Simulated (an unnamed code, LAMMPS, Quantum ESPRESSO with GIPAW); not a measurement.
# Zr2Si10Ca2O26: predicting 91Zr, 17O and 29Si parameters site by site

The model is a zirconosilicate glass of 40 atoms, Zr2Si10Ca2O26, relaxed by DFT.

```xyz
40
Lattice="7.8607 0.1674 0.2312 0.1674 8.3485 -0.0823 0.2312 -0.0823 8.3147" Properties=species:S:1:pos:R:3 pbc="T T T"
Zr    1.8579    0.3370    1.5695
Zr    4.9730    4.3485    4.8414
Si    1.9652    3.2653    3.4052
Si    4.4130    0.1664    7.3127
Si    4.2112    7.7392    4.2086
Si    7.1569    7.5975    3.9751
Si    1.0085    5.8025    1.8115
Si    7.1554    1.5298    8.3333
Si    6.2855    4.3367    1.5781
Si    4.9740    5.3458    7.7051
Si    7.6617    5.8810    6.3544
Si    7.4707    2.0432    5.4129
Ca    2.3342    6.4749    6.8367
Ca    2.2427    2.9234    6.5198
O     4.0225    0.3151    5.7139
O     3.1045    0.7113    8.1250
O     6.0258    2.7052    5.3652
O     6.2765    5.0319    6.7684
O     4.0658    6.2113    4.7545
O     0.4104    7.1584    2.5729
O     6.3982    2.9304    0.8058
O     3.8472    4.4704    6.9481
O     5.7910    0.8315    7.7767
O     7.5583    0.5434    4.8201
O     2.0451    6.5591    0.8288
O     2.0470    2.2579    2.1581
O     3.2782    3.3393    4.3963
O     5.9133    4.2394    3.1297
O     8.0184    1.9924    6.9858
O     1.6628    4.7865    2.8962
O     3.0603    8.1941    3.1860
O     1.0717    4.7290    6.2082
O     7.6620    5.1740    1.2979
O     7.1053    6.1998    4.8076
O     7.9261    0.8554    1.0058
O     5.0202    5.1455    0.9367
O     0.8208    2.6936    4.4506
O     8.0560    7.2313    7.0716
O     5.6604    7.9227    3.4481
O     4.5990    6.9201    7.5540
```

Atoms are numbered through the whole cell, in this order.

```csv
atom,surroundings,further,mean bond (Å),bridge angle (°)
Zr1,Zr[6],next 6 Si (an anion bridges three) (a shared edge),2.140,141
Zr2,Zr[6],next 6 Si (an anion bridges three) (a shared edge),2.148,139
Si3,Q4,"next 2 Si, 2 Zr",1.634,152
Si4,Q4,"next 3 Si, 1 Zr",1.628,155
Si5,Q4,"next 2 Si, 2 Zr",1.645,144
Si6,Q4,"next 4 Si, 1 Zr (an anion bridges three)",1.623,138
Si7,Q4,"next 3 Si, 1 Zr (an anion bridges three) (a shared edge)",1.633,133
Si8,Q4,"next 3 Si, 1 Zr",1.629,156
Si9,Q4,"next 3 Si, 1 Zr",1.619,150
Si10,Q4,"next 3 Si, 1 Zr (an anion bridges three) (a shared edge)",1.618,130
Si11,Q2,"next 2 Si, 1 Zr (an anion bridges three)",1.635,129
Si12,Q4,"next 3 Si, 1 Zr",1.626,148
O15,bridging Si-O-Si,-,1.675,139
O16,bridging Si-O-Zr,near 1 Ca,1.858,138
O17,bridging Si-O-Zr,-,1.805,145
O18,O on 3 (SiSiZr),-,1.912,-
O19,bridging Si-O-Zr,near 1 Ca,1.851,145
O20,O on 3 (SiSiZr),-,1.926,-
O21,bridging Si-O-Si,-,1.616,165
O22,bridging Si-O-Zr,near 2 Ca,2.003,96
O23,bridging Si-O-Si,-,1.615,177
O24,bridging Si-O-Si,-,1.611,155
O25,bridging Si-O-Zr,near 1 Ca,1.921,105
O26,bridging Si-O-Zr,-,1.812,145
O27,bridging Si-O-Zr,near 1 Ca,1.834,145
O28,bridging Si-O-Zr,-,1.777,163
O29,bridging Si-O-Si,near 1 Ca,1.666,127
O30,bridging Si-O-Si,-,1.628,150
O31,bridging Si-O-Zr,-,1.827,163
O32,non-bridging Si-O,near 2 Ca,1.610,-
O33,bridging Si-O-Si,-,1.631,143
O34,bridging Si-O-Si,-,1.651,129
O35,bridging Si-O-Zr,-,1.795,153
O36,bridging Si-O-Si,-,1.615,127
O37,bridging Si-O-Si,near 1 Ca,1.643,166
O38,non-bridging Si-O,near 1 Ca,1.579,-
O39,bridging Si-O-Si,-,1.633,130
O40,bridging Si-O-Si,near 1 Ca,1.626,166
```

**Question.** What NMR parameters does DFT with PBEsol give for these sites (GIPAW shieldings, PAW field gradients)?

σ_iso holds no macroscopic shape term. C_Q is for 91Zr and 17O.

| atom | σ_iso (ppm) | span (ppm) | C_Q (MHz) | η_Q |
| --- | --- | --- | --- | --- |
| Zr1 | 1619 | 420 | -68.7 | 0.42 |
| Zr2 | 1679 | 386 | 63.1 | 0.61 |
| Si3 | 431.3 | 66.9 | - | - |
| Si4 | 436.4 | 55.7 | - | - |
| Si5 | 424.2 | 76.2 | - | - |
| Si6 | 419.0 | 22.2 | - | - |
| Si7 | 419.3 | 80.3 | - | - |
| Si8 | 441.0 | 57.2 | - | - |
| Si9 | 432.3 | 28.8 | - | - |
| Si10 | 417.9 | 83.1 | - | - |
| Si11 | 404.2 | 108.1 | - | - |
| Si12 | 430.6 | 69.4 | - | - |
| O15 | 182.7 | - | -5.90 | 0.18 |
| O16 | 62.6 | - | -3.27 | 0.41 |
| O17 | 47.9 | - | -3.65 | 0.39 |
| O18 | 159.2 | - | -4.11 | 0.90 |
| O19 | 50.9 | - | -3.12 | 0.38 |
| O20 | 170.4 | - | -4.82 | 0.90 |
| O21 | 211.4 | - | -6.38 | 0.07 |
| O22 | 128.9 | - | -2.79 | 0.49 |
| O23 | 210.7 | - | -6.91 | 0.14 |
| O24 | 196.8 | - | -6.06 | 0.00 |
| O25 | 82.5 | - | -3.38 | 0.57 |
| O26 | 34.1 | - | -3.52 | 0.27 |
| O27 | 37.6 | - | -3.80 | 0.42 |
| O28 | 18.3 | - | -3.56 | 0.18 |
| O29 | 173.3 | - | -4.94 | 0.75 |
| O30 | 201.0 | - | -6.30 | 0.05 |
| O31 | 60.3 | - | -4.18 | 0.15 |
| O32 | 62.2 | - | -3.09 | 0.38 |
| O33 | 191.7 | - | -5.85 | 0.28 |
| O34 | 162.9 | - | -4.56 | 0.64 |
| O35 | 23.8 | - | -4.19 | 0.12 |
| O36 | 184.6 | - | -4.72 | 0.45 |
| O37 | 192.7 | - | -6.29 | 0.36 |
| O38 | 71.9 | - | -2.53 | 0.78 |
| O39 | 186.9 | - | -5.38 | 0.42 |
| O40 | 180.8 | - | -6.10 | 0.25 |

Non-bridging oxygens have smaller couplings than bridging ones (mean P_Q 3.0 against 4.9 MHz), as their bonds to the modifiers are more ionic. The mean 29Si shift (read from the shieldings) falls with the number of bridging anions, by 12 ppm per bridge from Q2 to Q4, the order on which Qn assignments rest, though the sites also differ in their next neighbours, which move the shift too. Over the 9 sites of class Q4, σ_iso rises with the mean bridging angle, by 0.83 ppm for each degree (correlation +0.95). The shares of structural units belong to this one small cell, cooled at 10 K/ps, and are not those of a real glass. In tests on four oxide crystals this set-up gave field gradients 4 to 9 % above those of a second PAW code at oxygen, and 6 % below at Al in corundum. Semilocal functionals place the empty d states of Ca and Zr too low, which deshields neighbouring O and F too much. The response used a single k-point, (¼, ¼, ¼). In tests on three oxide cells of about 25 atoms that left errors of 1 to 3.5 ppm on Si and Al, under 1 ppm on B, Li and H and 5 to 12 ppm on O (r.m.s., against a shifted 2×2×2 mesh); other nuclei were not tested. Spans missed by up to 10 ppm on Si and Al and by tens of ppm on O, so none are given for anions.

Source: calculation with the unnamed code and Quantum ESPRESSO with GIPAW.

Wall times in the study that this comes from, which may hold more runs than are used here (PBEsol, CaZrSi5O13, 40 atoms), on shared hosts:

| program | run | k-mesh | cutoff | hardware | wall time |
| --- | --- | --- | --- | --- | --- |
| unnamed code | SCF and fields at the nuclei | 2×2×2 | 420 eV | 4 threads of Arm Neoverse V1 | 31 s |

Each time is that of one step. Some steps read the files of earlier runs, which need not all be listed here.

[Logs are printed without paths, hosts, clocks, repeated set-up lines and the standing remarks that a program may print on its own settings, such as how far it seeks lower states.]

[Hosts, paths, dates, database ids (printed as entryN), source tags and the programs' standing remarks are cut or masked in the printed files.]

[Where a shifted k mesh is named, it is that of the shielding runs; field gradients and relaxations by the unnamed code can have run on the unshifted mesh.]

[This study's Quantum ESPRESSO runs used a patched development version (8.0dev).]
